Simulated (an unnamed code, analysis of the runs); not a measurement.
Records of electronic-structure calculations.

**From contact to tunnelling in a linear Tl chain**

The cell holds 12 atoms: 12 Tl. Its edges and angles: a = 7.500 Å, b = 7.500 Å, c = 36.123 Å, α = 90.0°, β = 90.0°, γ = 90.0°. Vacuum lies along a and b. The structure's axis is c.

```
Tl
1.0
     7.50000    0.00000    0.00000
     0.00000    7.50000    0.00000
     0.00000    0.00000   36.12282
Tl
12
Direct
  0.50000 0.50000 0.00000
  0.50000 0.50000 0.08379
  0.50000 0.50000 0.16759
  0.50000 0.50000 0.25138
  0.50000 0.50000 0.33518
  0.50000 0.50000 0.41897
  0.50000 0.50000 0.49723
  0.50000 0.50000 0.58103
  0.50000 0.50000 0.66482
  0.50000 0.50000 0.74862
  0.50000 0.50000 0.83241
  0.50000 0.50000 0.91621
```

- method: DFT PBE, plane waves, PAW; transmission of a junction in a chain (and 5 further levels or steps)
- program: the unnamed code and analysis of the runs above
- settings of one run: stretch of the bond -0.2 Å, cutoff 420 eV, 1×1×4 k-mesh, smearing width 0.05 eV, PAW set soft 2
- cost: 12 runs, 5.2 min in all on 4 threads of Intel Xeon Platinum 8488C (Sapphire Rapids), shared host (the runs of this entry)
- notes: The program’s warnings: xc potential rough in thin density. Spin-orbit coupling is left out. Spin-orbit coupling is left out, which matters for the bands of heavy atoms. The lead’s cell of one atom keeps the chain straight and evenly spaced; a zigzag or dimerised form may lie lower.
- conductance, bond stretched by -0.2 Å: 2.96 G₀
- conductance, bond stretched by 0.3 Å: 2.92 G₀
- conductance, bond stretched by 0.7 Å: 2.59 G₀
- conductance, bond stretched by 1.2 Å: 1.83 G₀
- conductance, bond stretched by 1.8 Å: 0.913 G₀
- conductance, bond stretched by 2.5 Å: 0.320 G₀
- conductance, bond stretched by 3.3 Å: 0.0859 G₀
- conductance, bond stretched by 4.2 Å: 0.0190 G₀
- mean slope of −ln G over the 4 widest gaps: 1.62 per Å, one decade in 1.42 Å

The conductance falls from 2.96 G₀ to 0.0190 G₀ as the bond goes from -0.2 to 4.2 Å of stretch. The fit over the 4 widest gaps begins near contact or bends, so its slope of 1.62 per Å is a mean and no vacuum decay constant.

[Logs are printed without paths, hosts, clocks, repeated set-up lines and the standing remarks that a program may print on its own settings, such as how far it seeks lower states.]

[Hosts, paths, dates, database ids (printed as entryN), source tags and the programs' standing remarks are cut or masked in the printed files.]
